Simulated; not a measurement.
# Band gap of Si2WN4 (MoSi2N4 type monolayer) from density functionals to GW

What gap does each level of theory give for Si2WN4 (MoSi2N4 type monolayer), and in what time?

Main program and level: unnamed code; density functionals, hybrids and G0W0, plane waves, PAW.

Most raw output is cut from this account.

## 1. Set-up

The cell holds 7 atoms: 1 W, 4 N and 2 Si. Its edges and angles: a = 2.883 Å, b = 2.883 Å, c = 37.100 Å, α = 90.0°, β = 90.0°, γ = 120.0°. It derives from N4Si2W1. Vacuum lies along c.

The structure was relaxed with PBEsol-D3(BJ). At the settings of the band run the largest force is still 0.08 eV/Å. The runs that relaxed it are not among those shown. Spin-orbit coupling is left out unless a step names it. The Coulomb interaction is cut off across the vacuum.

The logs state that the PAW files were generated under PBE.

## 2. PBEsol on the 9×9×1 mesh

Levels along a band path and on the mesh show where this functional puts the band edges.

This step: DFT, PBEsol, plane waves, PAW; PAW set soft_1.

File input.yaml:

```yaml
crystal:
  lattice:
    - [2.8833109625, 0.0, 0.0]
    - [-1.4416554812, 2.4970205405, 0.0]
    - [0.0, 0.0, 37.1]
  atoms:
    - { symbol: W, position: [0.0, 0.0, 0.5] }
    - { symbol: "N", position: [0.3333333333, 0.6666666667, 0.5334937754] }
    - { symbol: "N", position: [0.3333333333, 0.6666666667, 0.4665062246] }
    - { symbol: Si, position: [0.3333333333, 0.6666666667, 0.5802640851] }
    - { symbol: Si, position: [0.3333333333, 0.6666666667, 0.4197359149] }
    - { symbol: "N", position: [0.6666666667, 0.3333333333, 0.5939483431] }
    - { symbol: "N", position: [0.6666666667, 0.3333333333, 0.4060516569] }
  periodic: [true, true, false]
kpoints:
  mp_grid: { grid: [9, 9, 1] }
  band_path:
    path:
      - [0, 0, 0]
      - [0.5, 0, 0]
      - [0.3333333333333, 0.3333333333333, 0]
      - [0, 0, 0]
    npoints: 10
hamiltonian:
  xc: pbesol
  pseudopotentials: { kind: paw, paw: { folder: soft_1 }, xc_functional: pbe }
scf:
  occupations: { method: fermi_dirac, width: 0.02 }
  n_extra_bands: 6
output:
  eigenvalues: true
  forces: true
  stress: true
  write_density: true
  write_potential: true
  elf: true
  volumetric_format: npy
```

Started as:

```
dft run input.yaml --threads 2 --pin off --max-ram 92160MiB --backend cuda --events-out ev --progress --plain --runs-dir out --devices 1 --max-vram 13GiB
```

The job ended after 9.7 s (1 × NVIDIA H100 80GB HBM3 (shared by 6 runs) with 2 threads of AMD EPYC 7R13 (Zen 3), shared host; peak memory 0.99 GiB; 8.4 s of CPU time).

This step gave:

```yaml
filled_bands: 21
gap: 2.092 eV
valence_top_at: Γ
conduction_bottom_at: K
least_direct_gap: 2.438 eV
cell_height: 37.1 Å
thickness_between_outer_atoms: 6.971 Å
ionisation_potential_top_face: 5.180 eV
electron_affinity_top_face: 3.088 eV
```

Over mesh and path the gap is 2.092 eV, from k = Γ to k = (0.333, 0.333, 0.000). The least direct gap found is 2.438 eV, at k = (0.333, 0.333, 0.000). The program's warnings for this run: xc potential rough in thin density.

## 3. PBEsol+SOC on the 9×9×1 mesh

This run has two-component orbitals with spin-orbit coupling.

This step: DFT, PBEsol with spin-orbit coupling, plane waves, PAW; PAW set soft_1.

input.yaml: that of step 2 with these lines changed.

```diff
@@ -17,14 +17,13 @@
   band_path:
-    path:
-      - [0, 0, 0]
-      - [0.5, 0, 0]
-      - [0.3333333333333, 0.3333333333333, 0]
-      - [0, 0, 0]
-    npoints: 10
+    path: [[0.0, 0.0, 0.0], [0.5, 0.0, 0.0], [0.3333333333, 0.3333333333, 0.0]]
+    npoints: 1
 hamiltonian:
   xc: pbesol
-  pseudopotentials: { kind: paw, paw: { folder: soft_1 }, xc_functional: pbe }
+  pseudopotentials: { kind: paw_fr, paw: { folder: soft_1 }, xc_functional: pbe }
 scf:
-  occupations: { method: fermi_dirac, width: 0.02 }
-  n_extra_bands: 6
+  occupations: { method: fixed }
+  n_extra_bands: 12
+magnetization:
+  noncollinear: true
+  spin_orbit: true
 output:
@@ -33,5 +32 @@
   stress: true
-  write_density: true
-  write_potential: true
-  elf: true
-  volumetric_format: npy
```

The job ended after 10 s (1 × NVIDIA H100 80GB HBM3 (shared by 6 runs) with 2 threads; peak memory 1 GiB).

This step gave:

```
gap                             : 2.078 eV
valence top at                  : Γ
conduction bottom at            : K
least direct gap                : 2.218 eV
cell height                     : 37.1 Å
thickness between outer atoms   : 6.971 Å
ionisation potential (top face) : 5.179 eV
electron affinity (top face)    : 3.101 eV
```

Over mesh and listed points the gap is 2.078 eV, from k = Γ to k = (0.333, 0.333, 0.000). The least direct gap found is 2.218 eV, at k = (0.333, 0.333, 0.000). PBEsol+SOC against PBEsol: 2.078 − 2.092 = −0.014 eV, with the same mesh, set of files (read in its fully relativistic form for the spin-orbit run) and cutoff, and both edges at the same k points. The spin-orbit run sees mesh and listed points alone, so its gap is an upper bound: the coupling can move an edge off these points, the more so as this crystal has no centre of inversion, and the change over the zone, its sign included where it is small, is not known.

## 4. HSE06 on the 9×9×1 mesh

HSE06 mixes in a quarter of exact exchange at short range.

This step: DFT, HSE06, plane waves, PAW; PAW set soft_1.

input.yaml: that of step 3 with these lines changed.

```diff
@@ -20,13 +20,8 @@
 hamiltonian:
-  xc: pbesol
-  pseudopotentials: { kind: paw_fr, paw: { folder: soft_1 }, xc_functional: pbe }
+  xc: hse06
+  pseudopotentials: { kind: paw, paw: { folder: soft_1 } }
 scf:
   occupations: { method: fixed }
-  n_extra_bands: 12
-magnetization:
-  noncollinear: true
-  spin_orbit: true
+  n_extra_bands: 6
 output:
   eigenvalues: true
-  forces: true
-  stress: true
```

It took 28 s on 1 × NVIDIA H100 80GB HBM3 (shared by 6 runs) with 2 threads; peak memory 1.8 GiB.

Numbers from this step:

| Quantity | Value |
| --- | --- |
| gap | 2.684 eV |
| valence top at | Γ |
| conduction bottom at | K |
| least direct gap | 3.029 eV |
| ionisation potential (top face) | 5.596 eV |
| electron affinity (top face) | 2.911 eV |
| exact-exchange fraction | 0.25 |

Over mesh and listed points the gap is 2.684 eV, from k = Γ to k = (0.333, 0.333, 0.000). The least direct gap found is 3.029 eV, at k = (0.333, 0.333, 0.000). HSE06 against PBEsol: 2.684 − 2.092 = +0.592 eV, with the same mesh, files and cutoff, and both edges at the same k points.

## 5. G0W0@PBEsol, 9×9×1 mesh, 317 empty bands, screening to 65 eV, PAW set soft_1 files

G0W0 replaces the xc potential by a self-energy built once from the orbitals of the start. Levels are corrected in the window of bands that the input names, at points of the mesh.

This step: G0W0 on PBEsol, plane waves, PAW; PAW set soft_1.

input.yaml: that of step 4 with these lines changed.

```diff
@@ -16,12 +16,13 @@
   mp_grid: { grid: [9, 9, 1] }
-  band_path:
-    path: [[0.0, 0.0, 0.0], [0.5, 0.0, 0.0], [0.3333333333, 0.3333333333, 0.0]]
-    npoints: 1
 hamiltonian:
-  xc: hse06
-  pseudopotentials: { kind: paw, paw: { folder: soft_1 } }
+  xc: pbesol
+  pseudopotentials: { kind: paw, paw: { folder: soft_1 }, xc_functional: pbe }
 scf:
   occupations: { method: fixed }
-  n_extra_bands: 6
-output:
-  eigenvalues: true
+  convergence: { dr2_threshold: 1.0e-10 }
+gw:
+  n_empty_bands: 317
+  ecut_chi: 65.0
+  qp_bands: [v2, c2]
+  qp_kpoints: band_edges
+  screening: { model: contour_deformation }
```

Wall time 53 s (1 × NVIDIA H100 80GB HBM3 (shared by 6 runs) with 2 threads); peak memory 1.7 GiB; 82 s of CPU time.

This step gave:

| Item | Value |
| --- | --- |
| bands summed | 338 |
| plane waves in the screening matrix | 283 |
| G0W0 gap over the corrected points | 3.048 eV |
| k of the valence top | 0, 0, 0 |
| k of the conduction bottom | 0.3333, 0.3333, 0 |
| starting gap on the mesh | 2.092 eV |
| Z at the valence top | 0.7808 |
| Z at the conduction bottom | 0.7826 |
| least direct G0W0 gap over the corrected points | 3.361 eV |

Over 9 of 12 irreducible mesh points the G0W0 gap is 3.048 eV, from k = Γ to k = (0.333, 0.333, 0.000). The PBEsol gap of this run on the mesh is 2.092 eV. The two states that bound the G0W0 gap lie that far apart at the start, so the correction of the gap is 3.048 − 2.092 = +0.956 eV.

## 6. All levels together

Each gap is the least one over the points named; times are wall times on shared hosts, not benchmarks. A G0W0 time includes the run's own self-consistent start. Runs with listed points see these and the mesh alone, so an edge that moves elsewhere is missed. Rows marked * are further runs, not shown as steps, whose inputs differ from the G0W0 step on the same start in the columns given; solver thresholds can differ too.

```
       level   mesh       files, cutoff  bands summed, screening                           points  gap (eV)  valence top      conduction bottom  least direct gap (eV)   time
      PBEsol  9×9×1  soft_1 PAW, 420 eV                        -                    mesh and path     2.092            Γ  (0.333, 0.333, 0.000)                  2.438  9.7 s
  PBEsol+SOC  9×9×1  soft_1 PAW, 420 eV                        -           mesh and listed points     2.078            Γ  (0.333, 0.333, 0.000)                  2.218   10 s
       HSE06  9×9×1  soft_1 PAW, 420 eV                        -           mesh and listed points     2.684            Γ  (0.333, 0.333, 0.000)                  3.029   28 s
G0W0@PBEsol*  9×9×1  soft_1 PAW, 420 eV               152, 36 eV  9 of 12 irreducible mesh points     3.116            Γ  (0.333, 0.333, 0.000)                  3.397   24 s
 G0W0@PBEsol  9×9×1  soft_1 PAW, 420 eV               338, 65 eV  9 of 12 irreducible mesh points     3.048            Γ  (0.333, 0.333, 0.000)                  3.361   53 s
```

## 7. Summary of results

```json
{
  "PBEsol, over mesh and path": "2.092 eV",
  "PBEsol+SOC, over mesh and listed points": "2.078 eV",
  "HSE06, over mesh and listed points": "2.684 eV",
  "G0W0@PBEsol (338 bands, 9×9×1), over 9 of 12 irreducible mesh points": "3.048 eV",
  "known limits": "finite bands, screening cutoff and k mesh; no spin-orbit coupling in G0W0; screening cutoff under 40 eV in some runs"
}
```

What this shows: The rows run from 2.078 eV (PBEsol+SOC) to 3.116 eV (G0W0@PBEsol (152 bands, 9×9×1)). They differ in bands and screening cutoff of G0W0 and the points over which the gap was sought as well as in level, so only pairs that share these are like for like. PBEsol+SOC against PBEsol: 2.078 − 2.092 = −0.014 eV, with the same mesh, set of files (read in its fully relativistic form for the spin-orbit run) and cutoff, and both edges at the same k points. The spin-orbit run sees mesh and listed points alone, so its gap is an upper bound: the coupling can move an edge off these points, the more so as this crystal has no centre of inversion, and the change over the zone, its sign included where it is small, is not known. HSE06 against PBEsol: 2.684 − 2.092 = +0.592 eV, with the same mesh, files and cutoff, and both edges at the same k points. G0W0@PBEsol (338 bands, 9×9×1) moves the gap of its own start on the mesh by 3.048 − 2.092 = +0.956 eV, between the same two levels. Both edges that PBEsol shows over mesh and path lie at k points where levels were corrected. Levels at other points were not corrected, so a lower G0W0 gap elsewhere in the zone is not ruled out. What spin-orbit coupling does to the G0W0 levels was not computed, so no sum with the G0W0 gap is formed. For G0W0@PBEsol: from 152 bands and 36 eV to 338 bands and 65 eV the gap moves by 3.048 − 3.116 = −0.068 eV; bands and screening cutoff rise together, so their parts are not told apart. Two runs can't test a law of convergence, so the limit is not known. The G0W0 runs are scalar-relativistic. No pair of G0W0 runs that differ in the mesh alone is shown (9×9×1 is a supercell whose nearest images lie 26 Å apart), so the error from the mesh is not known here. G0W0 is shown with one set of atomic data (soft_1 PAW), so the error from the files is not known here. A screening cutoff under 40 eV is crude: G0W0@PBEsol with 152 bands at 36 eV.

[Paths, hosts, dates, memory and timing lines, banners, echoed tables and standing remarks are left out of the program output.]

[Logs are printed without paths, hosts, clocks, repeated set-up lines and the standing remarks that a program may print on its own settings, such as how far it seeks lower states.]

[Runs of the session that timed out or met a known fault of the program may be left out.]

[Cells called generated may have been cut or substituted from an entry of the Crystallography Open Database or the Materials Project.]

[Hosts, paths, dates, database ids (printed as entryN), source tags and the programs' standing remarks are cut or masked in the printed files.]
